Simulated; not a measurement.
# Spin valve Pt(100) / 2 Fe(100) / 4 Pt(100) / 2 Fe(100) / Pt(100) and its spacer series, part 3 of 3

Aim: conductance with parallel and antiparallel films against the spacer's thickness, first Pt(100) / 2 Fe(100) / 4 Pt(100) / 2 Fe(100) / Pt(100).

unnamed code; plane-wave DFT, PBE, PAW files, collinear spin; ballistic transport by layer matching (Landauer), zero bias; PAW set soft_1.

So far, junction conductance per cell (G₀): step 2 (parallel, 4-layer spacer) 0.562; step 3 (other starting moments, alignment antiparallel) 0.371; step 6 (18 atoms, spacer layers 5) 0.523; step 7 (18 atoms, spacer layers 5, alignment antiparallel) 0.385.

In doubt: warnings of the run leave room for a lower electronic state (step 2), so energies may not be the lowest and differences between runs may mislead.

### 10. Parallel, 6-layer spacer, spacer layers 6

The spacer grows to 6 layers, parallel moments first.

This step: plane-wave DFT, PBE, PAW files, collinear spin; ballistic transport by layer matching (Landauer), zero bias; PAW set soft_1.

System of this step: Pt(100) / 2 Fe(100) / 6 Pt(100) / 2 Fe(100) / Pt(100). The cell holds 18 atoms: 14 Pt and 4 Fe. Its edges and angles: a = 2.773 Å, b = 2.773 Å, c = 33.578 Å, α = 90.0°, β = 90.0°, γ = 90.0°. It derives from Pt and Fe. Regions: lead, 8 atoms (8 Pt); films, 10 atoms (4 Fe and 6 Pt). The structure is stacked along c, and the current runs across the ab planes.

input.yaml

```yaml
crystal:
  lattice:
    - [2.7731313745, 0.0, 0.0]
    - [0.0, 2.7731313745, 0.0]
    - [0.0, 0.0, 33.5781479708]
  atoms:
    - { symbol: Pt, position: [0.0, 0.0, 0.0291990494] }
    - { symbol: Pt, position: [0.5, 0.5, 0.0875971481] }
    - { symbol: Pt, position: [0.0, 0.0, 0.1459952468] }
    - { symbol: Pt, position: [0.5, 0.5, 0.2043933455] }
    - { symbol: Fe, position: [0.0, 0.0, 0.2563957221], spin: 3.0 }
    - { symbol: Fe, position: [0.5, 0.5, 0.3020023766], spin: 3.0 }
    - { symbol: Pt, position: [0.0, 0.0, 0.3540047532] }
    - { symbol: Pt, position: [0.5, 0.5, 0.4124028519] }
    - { symbol: Pt, position: [0.0, 0.0, 0.4708009506] }
    - { symbol: Pt, position: [0.5, 0.5, 0.5291990494] }
    - { symbol: Pt, position: [0.0, 0.0, 0.5875971481] }
    - { symbol: Pt, position: [0.5, 0.5, 0.6459952468] }
    - { symbol: Fe, position: [0.0, 0.0, 0.6979976234], spin: 3.0 }
    - { symbol: Fe, position: [0.5, 0.5, 0.7436042779], spin: 3.0 }
    - { symbol: Pt, position: [0.0, 0.0, 0.7956066545] }
    - { symbol: Pt, position: [0.5, 0.5, 0.8540047532] }
    - { symbol: Pt, position: [0.0, 0.0, 0.9124028519] }
    - { symbol: Pt, position: [0.5, 0.5, 0.9708009506] }
magnetization:
  spin_polarized: true
kpoints:
  mp_grid: { grid: [15, 15, 1] }
hamiltonian:
  xc: pbe
  pseudopotentials: { kind: paw, paw: { folder: soft_1 } }
scf:
  occupations: { method: fermi_dirac, width: 0.05 }
output:
  transmission:
    leads: [[0, 1]]
    kmesh: [22, 22]
    e_range: [-0.27, 0.27]
    de: 0.036
  write_potential: true
  write_density: true
  volumetric_format: npy
```

On the command line:

```bash
dft run input.yaml --threads 8 --pin off --max-ram 15360MiB --backend cpu --events-out ev --progress --plain --runs-dir out
```

Numbers of over 12 decimals in the logs are rounded to 6 here.

The log of the run:

```text
[...]
Crystal: 18 atoms, lattice volume = 258.225 Å³
Basis set: ecut = 420 eV, 5149 PW (Γ)
Bands: 197, of which v1, the nominal top of the filled ones, is band 158 counted from 1 (157 counted from 0)
Symmetry: 16 space group operations
[...]
k-points: 36 of 225
[...]
Starting moments: Σ|m| = 12 μB on 4 of 18 sites
[...]
points     : 78, standing for a mesh of 22 x 22
[...]
filled         : 19.1 meV over the level at which it is neutral
    channels       : 1.969008e0 up, 1.969008e0 down
[...]
slowest decay  : 0.0266 /Å at (0.4545, 0.4091)
  junction   : crystal 0 to crystal 0, 0.70 to 32.32 Å
    transmission   : 6.813719e-1 up, 3.300327e-1 down
[...]
resistance     : 1.3933e-3 Ω µm² beyond half of each lead's own
[key lines of the parts left out:]
SCF converged after 21 iterations
Magnetization: 12.6308 μB (164.3154 up, 151.6846 down)
Free energy (F): -193268.441222 eV
Fermi energy:    22.465454 eV
```

Elapsed: 4.2 min, on 8 threads of Intel Xeon at 2.70GHz, shared host; peak memory 3.7 GiB.

This step gave:

```
free energy                                                                : -193268.4412 eV
energy at zero smearing                                                    : -193268.3316 eV
Fermi energy                                                               : 22.47 eV
magnetization                                                              : 12.63 μB
absolute magnetization                                                     : 13.28 μB
step of the lead's potential                                               : 21.9 meV
ballistic conductance of the lead                                          : 2.05e15 S/m²
estimated errors of the lead's conductance                                 : 0, 7.6, 3.8 % (band edges, k-mesh, distance from neutral)
lead conductance per cell                                                  : 2.040 G₀
conductance of the junction                                                : 5.14e14 S/m²
junction conductance per cell                                              : 0.5104 G₀
estimated errors of the junction's conductance                             : 0.1, 0.6, 10.7, 3882, 1.1 % (energy step, band edges, k-mesh, leads' steps, distance from neutral)
area resistance that the stack adds (contact term taken off, spin by spin) : 1.393 fΩ m²
```

Per spin. Table of transmission, zone mean by energy, zero at the Fermi level:

```
energy (eV)   T up  T down
     -0.270  0.894   0.380
     -0.234  0.810   0.391
     -0.198  0.776   0.415
     -0.162  0.728   0.389
     -0.126  0.687   0.422
     -0.090  0.681   0.376
     -0.054  0.676   0.374
     -0.018  0.678   0.354
      0.018  0.681   0.330
      0.054  0.626   0.323
      0.090  0.660   0.362
      0.126  0.675   0.376
      0.162  0.661   0.365
      0.198  0.724   0.343
      0.234  0.714   0.380
      0.270  0.676   0.392
```

The conductance of the junction is 5.1e14 S/m², 32 % over the 3.9e14 S/m² of the last finished run. The estimate from the leads' steps, 3882 %, is larger still.

### 11. Antiparallel, 6-layer spacer, spacer layers 6, alignment antiparallel

The second film's moments are reversed.

input.yaml, as its differences from that of step 10:

```diff
@@ -18,4 +18,4 @@
     - { symbol: Pt, position: [0.5, 0.5, 0.6459952468] }
-    - { symbol: Fe, position: [0.0, 0.0, 0.6979976234], spin: 3.0 }
-    - { symbol: Fe, position: [0.5, 0.5, 0.7436042779], spin: 3.0 }
+    - { symbol: Fe, position: [0.0, 0.0, 0.6979976234], spin: -3.0 }
+    - { symbol: Fe, position: [0.5, 0.5, 0.7436042779], spin: -3.0 }
     - { symbol: Pt, position: [0.0, 0.0, 0.7956066545] }
```

The log of the run:

```text
[...]
Crystal: 18 atoms, lattice volume = 258.225 Å³
Basis set: ecut = 420 eV, 5149 PW (Γ)
Bands: 197, of which v1, the nominal top of the filled ones, is band 158 counted from 1 (157 counted from 0)
Symmetry: 8 space group operations
[...]
k-points: 36 of 225
[...]
Starting moments: Σ|m| = 12 μB on 4 of 18 sites
[...]
points     : 78, standing for a mesh of 22 x 22
[...]
filled         : 16.7 meV over the level at which it is neutral
    channels       : 1.969008e0 up, 1.969008e0 down
[...]
slowest decay  : 0.0264 /Å at (0.4545, 0.4091)
  junction   : crystal 0 to crystal 0, 0.70 to 32.32 Å
    transmission   : 3.625163e-1 up, 3.626693e-1 down
[...]
resistance     : 2.1950e-3 Ω µm² beyond half of each lead's own
[key lines of the parts left out:]
SCF converged after 21 iterations
Magnetization: -0.0000 μB (158.0000 up, 158.0000 down)
Free energy (F): -193268.442256 eV
Fermi energy:    22.467590 eV
```

Run time: 4.5 min. Hardware: 8 threads; peak memory 3.9 GiB.

This step gave:

```yaml
free_energy: -193268.4423 eV
energy_at_zero_smearing: -193268.3324 eV
absolute_magnetization: 13.26 μB
step_of_the_lead_s_potential: 20.1 meV
ballistic_conductance_of_the_lead: 2.06e15 S/m²
estimated_errors_of_the_lead_s_conductance: 0, 7.5, 3.3 % (band edges, k-mesh, distance from neutral)
lead_conductance_per_cell: 2.049 G₀
conductance_of_the_junction: 3.73e14 S/m²
junction_conductance_per_cell: 0.3704 G₀
estimated_errors_of_the_junction_s_conductance: 1.7, 0.4, 9, 22.5, 0.5 % (energy step, band edges, k-mesh, leads' steps, distance from neutral)
area_resistance_that_the_stack_adds_contact_term_taken_off_spin_by_spin: 2.195 fΩ m²
```

Per spin. The transmission, zone mean by energy, zero at the Fermi level:

```
energy (eV)   T up  T down
     -0.270  0.411   0.410
     -0.234  0.432   0.431
     -0.198  0.442   0.442
     -0.162  0.430   0.430
     -0.126  0.422   0.422
     -0.090  0.402   0.403
     -0.054  0.355   0.354
     -0.018  0.361   0.361
      0.018  0.363   0.363
      0.054  0.382   0.382
      0.090  0.426   0.426
      0.126  0.388   0.389
      0.162  0.360   0.361
      0.198  0.339   0.338
      0.234  0.353   0.353
      0.270  0.354   0.353
```

The conductance of the junction is 3.7e14 S/m², 27 % under the 5.1e14 S/m² of the last finished run.

### 12. The ladder

Times are for 8 threads of Intel Xeon at 2.70GHz, shared host. The series side by side:

```
no.  spacer layers     alignment  conductance of the junction (S/m²)  magnetization (μB)     time  memory (GiB)
  1              4      parallel                             5.66e14               12.84  3.4 min           3.0
  2              4  antiparallel                             3.74e14             3.09e-5  3.9 min           3.2
  3              5      parallel                             5.27e14               12.47  3.9 min           3.7
  4              5  antiparallel                             3.88e14             5.49e-6  5.2 min           3.9
  5              6      parallel                             5.14e14               12.63  4.2 min           3.7
  6              6  antiparallel                             3.73e14            -1.66e-6  4.5 min           3.9
```

### 13. Magnetoresistance, 6-layer spacer

This step: plane-wave DFT, PBE, PAW files, collinear spin; ballistic transport by layer matching (Landauer), zero bias; (parallel - antiparallel) / antiparallel conductance; PAW set soft_1.

This step gave:

| Property | Result |
| --- | --- |
| parallel | 5.14e14 |
| antiparallel | 3.73e14 |
| magnetoresistance | 37.79 % |

Parallel films pass 0.514 and antiparallel ones 0.373×10¹⁵ S/m², a magnetoresistance of 38 %: one spin passes both films easily only when they are parallel.

### 14. Coupling energy, 6-layer spacer

This step: plane-wave DFT, PBE, PAW files, collinear spin; ballistic transport by layer matching (Landauer), zero bias; (E parallel - E antiparallel) / 2A, printed in mJ/m^2; PAW set soft_1.

Numbers from this step:

```
E parallel less E antiparallel : 8.27e-4 eV
coupling of the two films      : 0.8619 mJ/m²
```

The antiparallel state lies lower, by 0.83 meV per cell, too little to trust at these settings.

### 15. Magnetoresistance against the spacer

This step: plane-wave DFT, PBE, PAW files, collinear spin; ballistic transport by layer matching (Landauer), zero bias; against the spacer's thickness; PAW set soft_1.

Table of magnetoresistance by spacer:

```
spacer (layers)  magnetoresistance (%)
          4.000                   51.2
          5.000                   35.7
          6.000                   37.8
```

### 16. Coupling against the spacer

Table of coupling of the two films by spacer:

```
spacer (layers)  coupling of the two films (mJ/m²)
          4.000                               8.91
          5.000                              -11.5
          6.000                              0.862
```

### 17. Results

| Item | Value |
| --- | --- |
| magnetoresistance, 4 spacer layers | 51.2 % |
| magnetoresistance, 5 spacer layers | 35.7 % |
| magnetoresistance, 6 spacer layers | 37.8 % |
| E parallel less E antiparallel, 4 spacer layers | 8.55 meV |
| E parallel less E antiparallel, 5 spacer layers | -11.0 meV |
| E parallel less E antiparallel, 6 spacer layers | 0.827 meV |

**Reading.** The ballistic magnetoresistance lies between 36 and 51 % over these spacers. The energy difference changes sign 2 times along the series. Oscillations are known from such multilayers, but so few spacers, one k-point along the stack and the coupling across the lead don't show one. The cell repeats, so the films also couple across the lead, and with one k-point along the stack and this mesh differences under about 1 meV aren't converged. Interfaces are ideal and not relaxed. Spin-orbit coupling is left out, which matters for Pt. One magnetic start was tried for each arrangement, and the two spins conduct in parallel without mixing. The program's error estimates for the conductances, leads' steps apart, run from 7.6 to 11 %. The program's estimate of the error from the leads' steps alone runs to 5080 %, although the steps are small; only longer leads would test it. Fe(100) is compressed by 3.3 % in plane to fit Pt(100), at its own atomic volume.

[Logs are printed without paths, hosts, clocks, repeated set-up lines and the standing remarks that a program may print on its own settings, such as how far it seeks lower states.]

[Hosts, paths, dates, database ids (printed as entryN), source tags and the programs' standing remarks are cut or masked in the printed files.]
